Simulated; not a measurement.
## LuBH6 (built on the sites of a database entry of LaAlH6), mode at Γ of 56.3i cm⁻¹, pattern of space group no. 148: energy from the parent against largest atomic shift, fitted and tested on a withheld row

System: LuBH6 (built on the sites of a database entry of LaAlH6), mode at Γ of 56.3i cm⁻¹, pattern of space group no. 148, 1 Lu, 1 B and 6 H in the cell. Cell as run: a = 3.784, b = 3.784, c = 3.784 Å, angles 100.5, 100.5, 100.5°, 8 atoms. From the study “LuBH6 (built on the sites of a database entry of LaAlH6): a soft mode frozen in”.

Method: DFT PBEsol, scalar-relativistic, plane waves, PAW. Settings shared by all rows: cutoff 420 eV, 10×10×10 k-mesh, Methfessel-Paxton occupations, smearing width 0.15 eV. The q mesh stands for a supercell only 7.6 Å across, so branches between the solved wavevectors are rough. Spin-orbit coupling is left out, which can matter for the heavy elements here. A phonon run warned that its eigensolver left some bands unconverged in a pass. The starting cell was built on a prototype and not taken from a measurement, so the phase need not exist.

Results; the value marked ? is withheld:

```tsv
largest atomic shift (Å)	energy from the parent (meV/atom)
0	0.000
0.04	-0.004
0.08	?
0.14	0.314
0.22	2.142
0.32	9.650
```

Choose a law, fit it, and give the withheld energy from the parent (largest atomic shift = 0.08 Å).

**Law.** Measured from the parent, where it is zero, the energy is expanded in even powers of the amplitude, as for a mode whose two signs are alike. In symbols, E = c2 u² + c4 u⁴ + c6 u⁶, with energy from the parent in meV/atom.

**Fit.** Least squares on 4 rows gives c2 = -3.83255, c4 = 1025.71 and c6 = -663.971.

```tsv
largest atomic shift (Å)	computed	fit	computed − fit
0.04	-0.004	-0.0035	-0.0005
0.14	0.314	0.3139	0.0001
0.22	2.142	2.1420	0.0000
0.32	9.650	9.6500	0.0000
```

The quadratic term is negative, so the parent is unstable along this mode; the fit's minimum lies at u = 0.0433 Å, 0.00358 meV/atom down.

**Prediction.** At largest atomic shift = 0.08 Å the law predicts 0.0173 meV/atom. The computed value is 0.016 meV/atom, 0.0013 below the prediction. The row lies between fitted rows, so this is an interpolation.

Wall times in the study that this comes from, which may hold more runs than are used here (PBEsol, LuBH6, 8 atoms, cutoff 420 eV), all on 8 threads of Arm Neoverse V1, shared host:

| run | k-mesh | q-mesh | runs | wall time |
| --- | --- | --- | --- | --- |
| SCF | 6×6×6 | – | 1 | 1.3 s |
| cell relaxation | 6×6×6 | – | 1 | 4.5 s |
| cell relaxation | 9×9×9 | – | 1 | 6.1 s |
| cell relaxation | 10×10×10 | – | 1 | 8.3 s |
| SCF | 10×10×10 | – | 7 | 1.9 to 3.2 s each |
| DFPT phonons | 10×10×10 | – | 1 | 74 s |
| DFPT phonons | 10×10×10 | 2×2×2 | 1 | 4.5 min |

[Logs are printed without paths, hosts, clocks, repeated set-up lines and the standing remarks that a program may print on its own settings, such as how far it seeks lower states.]

[Hosts, paths, dates, database ids (printed as entryN), source tags and the programs' standing remarks are cut or masked in the printed files.]
